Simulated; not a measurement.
## Simulated STM of Pb(110)-(2x1)-O added row

What would an STM show on Pb(110)-(2x1)-O added row at several biases?

Main program and level: unnamed code; plane-wave DFT, r2SCAN, built-in PAW, in the first sound run; inputs show where later runs differ.

### Step 1. Starting point

The cell holds 10 atoms: 9 Pb and 1 O. Cell: a = 4.950 Å, b = 7.000 Å, c = 24.100 Å, α = 90.0°, β = 90.0°, γ = 90.0°. Vacuum lies along c.

### Step 2. Relaxation

The structure is relaxed first, because levels and dipoles at a surface follow the positions of the outer atoms.

Contents of input.yaml:

```yaml
crystal:
  lattice:
    - [4.95, 0.0, 0.0]
    - [0.0, 7.0003571337, 0.0]
    - [0.0, 0.0, 24.1003571337]
  atoms:
    - { symbol: Pb, position: [0.0, 0.0, 0.352691869] }
    - { symbol: Pb, position: [0.0, 0.5, 0.352691869] }
    - { symbol: Pb, position: [0.5, 0.25, 0.4253086055] }
    - { symbol: Pb, position: [0.5, 0.75, 0.4253086055] }
    - { symbol: Pb, position: [0.0, 0.0, 0.4979253419] }
    - { symbol: Pb, position: [0.0, 0.5, 0.4979253419] }
    - { symbol: Pb, position: [0.5, 0.25, 0.5705420784] }
    - { symbol: Pb, position: [0.5, 0.75, 0.5705420784] }
    - { symbol: Pb, position: [0.0, 0.0, 0.6431588149] }
    - { symbol: O, position: [0.5, 0.0, 0.647308131] }
kpoints:
  mp_grid: { grid: [6, 4, 1] }
hamiltonian:
  xc: r2scan
scf:
  occupations: { method: fermi_dirac, width: 0.1 }
  convergence: { dr2_threshold: 1.0e-08 }
efield:
  axis: 3
  dipole_correction: true
  ramp_position: 0.97
  ramp_width: 0.06
relax:
  f_tol: 0.015
  max_steps: 90
  constraints: [{ sites: [0, 1, 2, 3] }]
output:
  write_potential: true
  write_density: true
  volumetric_format: npy
```

Command:

```
$ dft run input.yaml --threads 4 --pin off --max-ram 6144MiB --backend cpu --events-out ev --progress --plain --runs-dir out
```

Numbers of over 12 decimals in the logs are rounded to 6 here.

The program printed:

```text
Engine: dft, x86_64-unknown-linux-gnu
Pseudopotentials: kind: paw
Pseudopotential: Pb, paw, valence charge 14, recommended cutoff 500 eV (meta_gga), Pb.paw
Pseudopotential: O, paw, valence charge 6, recommended cutoff 500 eV (meta_gga), O.paw
Functional definition: r2SCAN
  parameter k0 = 0.174
  parameter k1 = 0.065
  parameter a1 = 4.9479
  exchange = r2scan_x(k0 = k0, k1 = k1, a1 = a1)
  correlation = r2scan_c
Crystal: 10 atoms, lattice volume = 835.120 Å³
Basis set: ecut = 500 eV, 21141 PW (Γ), exchange–correlation on 160×216×720 points (64 copies of the dense FFT grid, shifted against one another)
Bands: 80, of which v1, the nominal top of the filled ones, is band 66 counted from 1 (65 counted from 0)
Symmetry: 4 space group operations
Space group: Pmm2 (ITA 25), of the structure as read, at distance tolerance 9.4e-5 Å
k-points: 12 of 24
Non-local potential: Pb, projectors of the file, l = 0: 2, l = 1: 2, l = 2: 2, l = 3: 2
Non-local potential: O, projectors of the file, l = 0: 2, l = 1: 2, l = 2: 1
PAW form: soft (Blöchl's): semilocal exchange-correlation on the pseudo side does not see the compensation charge
PAW frozen core: Pb, regenerated for the run's functional (the file was generated under x = pbe(κ = 0.804, μ = 0.219515), c = pbe(β = 0.066725))
PAW frozen core: O, regenerated for the run's functional (the file was generated under x = pbe(κ = 0.804, μ = 0.219515), c = pbe(β = 0.066725))
PAW one-centre angular grid: Pb, 590 points (default); XC on 160 Gauss nodes
PAW one-centre angular grid: O, 302 points (default); XC on 160 Gauss nodes
Initial density: superposition of atomic densities (neutral atoms: chi_scale 0, normalization atom), corrected by the library's trained network
Initial wavefunctions: pseudopotential atomic-orbital guess
Functional: x = r2scan, c = r2scan; τ floored in thin density (d = 2e-4 eV/Å³)
SCF iter   1: F=—  HF=-107853.072736 eV  |F-HF|=—  |Δ(HF+E_count)|=         —  Δρ=6.03e-3  dr2=1.49e0  dr2_τ=6.51e-2  ethr=1.77e-3  p=-0.020 e·Å  D=-4.23e-3 V/Å  ΔV_dip=0.10 eV  dr2_dipole=5.06e-1  V_vac-E_F(+/−)=3.83/3.72 eV  ⟨swp⟩=9.6  Hψ=4681  notcnv=0  defer=4
efield: sawtooth ramp at fractional position 0.9700 (set: `efield.ramp_position`, or a place that a band, a saddle search or an elastic batch's reference lends), width 0.0600; the density the first Hamiltonian is built on has a dipole p = -0.020 e·Å; the dipole correction subtracts the counter field D = -4.23e-3 V/Å, which shifts the + side's vacuum level by +0.10 eV against the − side's; the planar-averaged density in the ramp window peaks in size at 1.4e-5 e/Å³
preconditioner: auto → LDOS  [metal: Δε(μ)=0.043 eV  Ē_g=16.120 eV  σ=0.100 eV  W_gap=0.11  n_scr=112 (ndim 8)  ℏωp=14.8 eV  f_vac=0.593  D(μ)=4.20/eV (n_scr^D=12)  β→1.0]
SCF iter   2: F=—  HF=-107853.050506 eV  |F-HF|=—  |Δ(HF+E_count)|=   2.22e-2  Δρ=3.38e-3  dr2=1.71e-1  dr2_τ=1.93e-2  ethr=1.13e-3  p=-0.077 e·Å  D=-1.66e-2 V/Å  ΔV_dip=0.40 eV  dr2_dipole=4.03e-2  V_vac-E_F(+/−)=3.97/3.57 eV  ⟨swp⟩=4.2  Hψ=2129  notcnv=0  defer=9
SCF iter   3: F=—  HF=-107853.039392 eV  |F-HF|=—  |Δ(HF+E_count)|=   1.11e-2  Δρ=7.66e-4  dr2=1.11e-2  dr2_τ=3.57e-4  ethr=1.30e-4  p=-0.059 e·Å  D=-1.29e-2 V/Å  ΔV_dip=0.31 eV  dr2_dipole=1.90e-3  V_vac-E_F(+/−)=3.94/3.63 eV  ⟨swp⟩=2.2  Hψ=1904  notcnv=0  defer=9
SCF iter   4: F=—  HF=-107853.039308 eV  |F-HF|=—  |Δ(HF+E_count)|=   8.45e-5  Δρ=1.74e-4  dr2=5.67e-4  dr2_τ=2.65e-5  ethr=8.43e-6  p=-0.059 e·Å  D=-1.29e-2 V/Å  ΔV_dip=0.31 eV  dr2_dipole=5.32e-5  V_vac-E_F(+/−)=3.94/3.63 eV  ⟨swp⟩=2.9  Hψ=1878  notcnv=0  defer=9
SCF iter   5: F=—  HF=-107853.039532 eV  |F-HF|=—  |Δ(HF+E_count)|=   2.25e-4  Δρ=7.13e-5  dr2=6.75e-5  dr2_τ=2.42e-6  ethr=4.29e-7  p=-0.059 e·Å  D=-1.28e-2 V/Å  ΔV_dip=0.31 eV  dr2_dipole=3.58e-7  V_vac-E_F(+/−)=3.94/3.63 eV  ⟨swp⟩=2.0  Hψ=1735  notcnv=0  defer=9
SCF iter   6: F=—  HF=-107853.039564 eV  |F-HF|=—  |Δ(HF+E_count)|=   3.19e-5  Δρ=2.07e-5  dr2=5.67e-6  dr2_τ=7.05e-7  ethr=5.11e-8  p=-0.059 e·Å  D=-1.27e-2 V/Å  ΔV_dip=0.31 eV  dr2_dipole=1.79e-7  V_vac-E_F(+/−)=3.94/3.63 eV  ⟨swp⟩=2.0  Hψ=1762  notcnv=0  defer=9
SCF iter   7: F=—  HF=-107853.039586 eV  |F-HF|=—  |Δ(HF+E_count)|=   2.17e-5  Δρ=7.18e-6  dr2=8.81e-7  dr2_τ=6.36e-8  ethr=4.30e-9  p=-0.059 e·Å  D=-1.27e-2 V/Å  ΔV_dip=0.31 eV  dr2_dipole=1.33e-7  V_vac-E_F(+/−)=3.93/3.63 eV  ⟨swp⟩=2.1  Hψ=1772  notcnv=0  defer=9
SCF iter   8: F=—  HF=-107853.039586 eV  |F-HF|=—  |Δ(HF+E_count)|=   5.06e-7  Δρ=2.47e-6  dr2=1.88e-7  dr2_τ=2.34e-9  ethr=6.67e-10  p=-0.059 e·Å  D=-1.27e-2 V/Å  ΔV_dip=0.31 eV  dr2_dipole=4.25e-8  V_vac-E_F(+/−)=3.93/3.63 eV  ⟨swp⟩=2.0  Hψ=1730  notcnv=0  defer=9
SCF iter   9: F=—  HF=-107853.039587 eV  |F-HF|=—  |Δ(HF+E_count)|=   1.01e-7  Δρ=1.00e-6  dr2=1.59e-8  dr2_τ=6.40e-10  ethr=1.43e-10  p=-0.059 e·Å  D=-1.27e-2 V/Å  ΔV_dip=0.31 eV  dr2_dipole=1.97e-12  V_vac-E_F(+/−)=3.93/3.63 eV  ⟨swp⟩=2.0  Hψ=1728  notcnv=0  defer=9
SCF iter  10: F=-107853.039587 eV  HF=-107853.039587 eV  |F-HF|=3.35e-10  |Δ(HF+E_count)|=   4.85e-9  Δρ=3.63e-7  dr2=1.73e-9  dr2_τ=9.79e-11  ethr=7.58e-12  p=-0.059 e·Å  D=-1.27e-2 V/Å  ΔV_dip=0.31 eV  dr2_dipole=1.55e-12  V_vac-E_F(+/−)=3.93/3.63 eV  ⟨swp⟩=10.2  Hψ=6984  notcnv=0
SCF 1 converged in 10 iterations: F = -107853.039587 eV  dr2 = 1.73e-9
  greatest PAW one-centre occupation: 0.982 electrons in one spin orbital (limit 2), on the Pb atom at site 8 (counted from 0), in its partial waves of l = 2
relax step   1: F+E_penalty+E_count = -107853.03958659 eV  Δ(F+E_penalty+E_count) = +0.000e0 eV  max|allowed force component| = 9.964e-1 eV/Å  Δτ_max = 0.0000 Å  (10 SCF iters, accepted)
Initial density: handed on by an earlier stage of this run
Initial wavefunctions: those handed on with the density
iter 1 solved again at ethr=2.55e-4 eV; its pass at ethr=3.10e-3 eV (dr2=3.36e-1 eV) is discarded
SCF iter   1: F=—  HF=-107852.144833 eV  |F-HF|=—  |Δ(HF+E_count)|=         —  Δρ=4.29e-3  dr2=3.39e-1  dr2_τ=2.48e0  ethr=2.55e-4  p=-0.059 e·Å  D=-1.27e-2 V/Å  ΔV_dip=0.31 eV  dr2_dipole=7.57e-2  V_vac-E_F(+/−)=3.90/3.59 eV  ⟨swp⟩=1.8  Hψ=4196  notcnv=0  defer=6
[...]
SCF iter   3: F=—  HF=-107853.312512 eV  |F-HF|=—  |Δ(HF+E_count)|=   2.05e-3  Δρ=2.18e-4  dr2=8.91e-4  dr2_τ=2.84e-5  ethr=6.95e-6  p=-0.005 e·Å  D=-1.07e-3 V/Å  ΔV_dip=0.03 eV  dr2_dipole=2.40e-4  V_vac-E_F(+/−)=3.66/3.64 eV  ⟨swp⟩=2.0  Hψ=1768  notcnv=0  defer=9
SCF iter   4: F=—  HF=-107853.312617 eV  |F-HF|=—  |Δ(HF+E_count)|=   1.05e-4  Δρ=6.56e-5  dr2=8.73e-5  dr2_τ=2.37e-6  ethr=6.75e-7  p=-0.007 e·Å  D=-1.52e-3 V/Å  ΔV_dip=0.04 eV  dr2_dipole=7.04e-6  V_vac-E_F(+/−)=3.67/3.64 eV  ⟨swp⟩=2.0  Hψ=1365  notcnv=0  defer=9
SCF iter   5: F=—  HF=-107853.312634 eV  |F-HF|=—  |Δ(HF+E_count)|=   1.66e-5  Δρ=3.81e-5  dr2=1.99e-5  dr2_τ=1.03e-6  ethr=6.62e-8  p=-0.007 e·Å  D=-1.48e-3 V/Å  ΔV_dip=0.04 eV  dr2_dipole=2.77e-7  V_vac-E_F(+/−)=3.67/3.64 eV  ⟨swp⟩=2.0  Hψ=1758  notcnv=0  defer=9
SCF iter   6: F=—  HF=-107853.312642 eV  |F-HF|=—  |Δ(HF+E_count)|=   8.41e-6  Δρ=9.16e-6  dr2=2.29e-6  dr2_τ=3.96e-8  ethr=1.51e-8  p=-0.007 e·Å  D=-1.52e-3 V/Å  ΔV_dip=0.04 eV  dr2_dipole=3.34e-7  V_vac-E_F(+/−)=3.67/3.64 eV  ⟨swp⟩=2.0  Hψ=1683  notcnv=0  defer=9
SCF iter   7: F=—  HF=-107853.312654 eV  |F-HF|=—  |Δ(HF+E_count)|=   1.22e-5  Δρ=2.95e-6  dr2=1.10e-7  dr2_τ=7.26e-9  ethr=1.73e-9  p=-0.007 e·Å  D=-1.52e-3 V/Å  ΔV_dip=0.04 eV  dr2_dipole=3.72e-9  V_vac-E_F(+/−)=3.67/3.64 eV  ⟨swp⟩=2.0  Hψ=1732  notcnv=0  defer=9
SCF iter   8: F=—  HF=-107853.312654 eV  |F-HF|=—  |Δ(HF+E_count)|=   5.16e-8  Δρ=9.97e-7  dr2=2.15e-8  dr2_τ=7.39e-10  ethr=8.34e-11  p=-0.007 e·Å  D=-1.51e-3 V/Å  ΔV_dip=0.04 eV  dr2_dipole=4.91e-9  V_vac-E_F(+/−)=3.67/3.64 eV  ⟨swp⟩=2.0  Hψ=1770  notcnv=0  defer=9
SCF iter   9: F=-107853.312654 eV  HF=-107853.312654 eV  |F-HF|=1.89e-10  |Δ(HF+E_count)|=   7.83e-9  Δρ=4.17e-7  dr2=3.65e-9  dr2_τ=1.11e-10  ethr=7.58e-12  p=-0.007 e·Å  D=-1.51e-3 V/Å  ΔV_dip=0.04 eV  dr2_dipole=1.55e-11  V_vac-E_F(+/−)=3.67/3.64 eV  ⟨swp⟩=9.7  Hψ=6950  notcnv=0
SCF 6 converged in 9 iterations: F = -107853.312654 eV  dr2 = 3.65e-9
relax step   6: F+E_penalty+E_count = -107853.31265420 eV  Δ(F+E_penalty+E_count) = -1.038e-3 eV  max|allowed force component| = 6.500e-3 eV/Å  Δτ_max = 0.0464 Å  (9 SCF iters, accepted)
NSCF: frozen V_eff on 12 k-points
the band table was solved once a step of the walk had ended and its energy, with any forces and stress, was formed, with the checks that follow a solve (4822 applications of the Hamiltonian). They found nothing against the state; the energy, forces and stress were not computed again (output.eigenvalues in the input reference)
iter 1 solved again at ethr=2.76e-12 eV; its pass at ethr=3.10e-3 eV (dr2=3.64e-9 eV) is discarded
SCF iter   1: F=—  HF=-107853.312654 eV  |F-HF|=—  |Δ(HF+E_count)|=         —  Δρ=4.18e-7  dr2=3.65e-9  dr2_τ=1.11e-10  ethr=2.76e-12  p=-0.007 e·Å  D=-1.51e-3 V/Å  ΔV_dip=0.04 eV  dr2_dipole=1.55e-11  V_vac-E_F(+/−)=3.67/3.64 eV  ⟨swp⟩=2.5  Hψ=4259  notcnv=0
efield: sawtooth ramp at fractional position 0.9700 (kept from the solve that this one continues, or follows in the run), width 0.0600; the density the first Hamiltonian is built on has a dipole p = -0.007 e·Å; the dipole correction subtracts the counter field D = -1.51e-3 V/Å, which shifts the + side's vacuum level by +0.04 eV against the − side's; the planar-averaged density in the ramp window peaks in size at 4.5e-7 e/Å³
preconditioner: auto → LDOS  [metal: Δε(μ)=0.064 eV  Ē_g=16.096 eV  σ=0.100 eV  W_gap=0.16  n_scr=112 (ndim 8)  ℏωp=14.8 eV  f_vac=0.596  D(μ)=4.23/eV (n_scr^D=12)  β→1.0]
SCF iter   2: F=-107853.312654 eV  HF=-107853.312654 eV  |F-HF|=1.50e-9  |Δ(HF+E_count)|=   1.92e-9  Δρ=3.24e-7  dr2=2.06e-9  dr2_τ=6.60e-11  ethr=2.76e-12  p=-0.007 e·Å  D=-1.51e-3 V/Å  ΔV_dip=0.04 eV  dr2_dipole=1.95e-10  V_vac-E_F(+/−)=3.67/3.64 eV  ⟨swp⟩=9.3  Hψ=6322  notcnv=0
SCF 7 converged in 2 iterations: F = -107853.312654 eV  dr2 = 2.06e-9
NSCF: frozen V_eff on 12 k-points
the band table was solved once a step of the walk had ended and its energy, with any forces and stress, was formed, with the checks that follow a solve (4368 applications of the Hamiltonian). They found nothing against the state; the energy, forces and stress were not computed again (output.eigenvalues in the input reference)
WARN: The output density's exchange-correlation potential varies sharply where the density is thin. Do not read a vacuum level from v_tot or v_xc, or from such a field of the output density. On a cell that repeats whose density bears no net charge and no dipole along the vacuum's axis use v_es (v_loc + v_h of the components); under efield.dipole_correction with no amplitude use v_es + v_field, which holds any externa [...]
SCF converged after 2 iterations
Free energy (F): -107853.312654 eV
Harris-Foulkes:  -107853.312654 eV  (|F-HF|=1.50e-9)
Internal energy: -107853.166921 eV  (E = F + TS)
E sigma→0 (E₀):  -107853.239787 eV
Entropy (-TS):   -0.145734 eV (-14.573 meV/atom)
Fermi energy:    1.185480 eV
Dipole field:    D = -0.001502 V/Å  (p = -0.006931 e·Å, saw-weighted, corrected)
Work function:   Φ+ = 3.6733 eV   Φ− = 3.6371 eV
Levels:          The Fermi level and band energies are counted from a zero that moves with the ramp; work functions are not
--- Per-component energies (eV) ---
  E_band       = -1673.161670
  E_kinetic    = 2765.621114
  E_local      = -88950.592795  (includes V_loc(G=0)·N_el)
  E_nonlocal   = 3202.278412
  E_hartree    = 42870.238010
  E_xc         = -1940.284075
  E_vxc        = -1404.976033  (∫ρ·V_xc dr)
  E_paw        = -94065.109529  (= ΣΔE_a)
  E_vpaw       = -3130.508549  (= ΣTr[D̂ρ^β])
  E_aug_tail   = 0.001152  (compensation charges beyond the density's cutoff)
  E_vtau       = 104.592871  (kinetic-family band-sum trace: ∫τ·v_τ [+ j·A + Jᵃ·Aᵃ] dr)
  E_efield     = 0.000005  (sawtooth field / dipole correction)
  E_vefield    = -0.055686  (∫n·V_field dr)
  E_ewald      = 28256.023205
  E_core_change = 8.657581  (= ΣΔE_core)
  E_smearing   = -0.145734  (= −TS)
  E_closure    = -0.000000  (closes the sum)
  Σ components = -107853.312654   (vs F -107853.312654, Δ=0.00e0)
--- Forces (eV/Å), atoms counted from 1 ---
  atom   1  Pb     0.00000000     0.00000000     0.51103711
  atom   2  Pb     0.00000000     0.00000000     0.12515044
  atom   3  Pb     0.00000000     0.02744690    -0.32047060
  atom   4  Pb     0.00000000    -0.02744690    -0.32047060
  atom   5  Pb     0.00000000     0.00000000    -0.00261699
  atom   6  Pb     0.00000000     0.00000000     0.00053012
  atom   7  Pb     0.00000000     0.00651530    -0.00118791
  atom   8  Pb     0.00000000    -0.00651530    -0.00118791
  atom   9  Pb     0.00000000     0.00000000     0.00545721
  atom  10  O      0.00000000     0.00000000     0.00375519
  max |Σ_I F_I| component: 3.93e-6 eV/Å
--- Band table (eV; the first three rows and the last of 12) ---
  k-point 0: bands = [... 62 lower, 0.2425, 0.5482, 0.5996, 0.9990, 1.8353, 2.0904, 2.1450, 2.3383, ... 10 higher]
  k-point 1: bands = [... 62 lower, 0.5644, 0.6047, 0.6408, 0.8590, 1.6146, 1.8584, 2.1996, 2.3200, ... 10 higher]
  k-point 2: bands = [... 62 lower, 0.3654, 0.5294, 0.9237, 1.1903, 1.2072, 1.5134, 1.6638, 2.0363, ... 10 higher]
  k-point 11: bands = [... 62 lower, -0.0647, 0.2767, 0.2882, 0.4611, 1.2355, 1.6147, 1.9524, 2.3671, ... 10 higher]
--- Relaxed structure (6 steps of the walk, 6 accepted, 0 SCFs on fresh bases) ---
  F+E_penalty+E_count = -107853.31265420 eV   max|allowed force component| = 6.500e-3 eV/Å
  atoms:
    - { symbol: Pb, position: [0.0, 0.0, 0.352691869] }
    - { symbol: Pb, position: [0.0, 0.500000, 0.352691869] }
    - { symbol: Pb, position: [0.5, 0.250000, 0.425309] }
    - { symbol: Pb, position: [0.5, 0.750000, 0.425309] }
    - { symbol: Pb, position: [0.0, 0.0, 0.501630] }
    - { symbol: Pb, position: [0.0, 0.500000, 0.487258] }
    - { symbol: Pb, position: [0.5, 0.244553, 0.572719] }
    - { symbol: Pb, position: [0.5, 0.755447, 0.572719] }
    - { symbol: Pb, position: [0.0, 0.0, 0.641336] }
    - { symbol: O, position: [0.5, 0.0, 0.636303] }
```

The job ended after 2.6 min (4 threads of AMD EPYC 9R14 (Zen 4), shared host; peak memory 3.5 GiB; 9.8 min of CPU time).

Relaxation path:

```tsv
step	energy less that of the first step (eV)	largest force component (eV/Å)
1	0.0000	0.9964
2	-0.1913	0.3488
3	-0.2573	0.2243
4	-0.2691	0.0985
5	-0.2720	0.0196
6	-0.2731	0.0065
```

The run keeps the 4 symmetry operations that it works with, so distortions that break them were not tested.

The atoms that moved most (Å):

```tsv
atom	dx	dy	dz	length
O10	0.000	0.000	-0.265	0.265
Pb6	0.000	0.000	-0.257	0.257
Pb5	0.000	0.000	0.089	0.089
Pb7	0.000	-0.038	0.052	0.065
Pb8	0.000	0.038	0.052	0.065
Pb9	0.000	0.000	-0.044	0.044
```

This step gave:

```yaml
energy_at_zero_smearing: -107853.2398 eV
work_function_upper_face: 3.673 eV
work_function_lower_face: 3.637 eV
dipole_along_the_normal: -0.006931 e·Å
step_between_the_vacuum_levels: 0.03619 eV
```

The relaxation took 6 steps and lowered the energy by 0.27 eV; the largest force on the free atoms ends at 0.0065 eV/Å.

The work function of the upper face is 3.67 eV.

(Part 1 of 4 ends here.)

[Logs are printed without paths, hosts, clocks, repeated set-up lines and the standing remarks that a program may print on its own settings, such as how far it seeks lower states.]

[Hosts, paths, dates, database ids (printed as entryN), source tags and the programs' standing remarks are cut or masked in the printed files.]
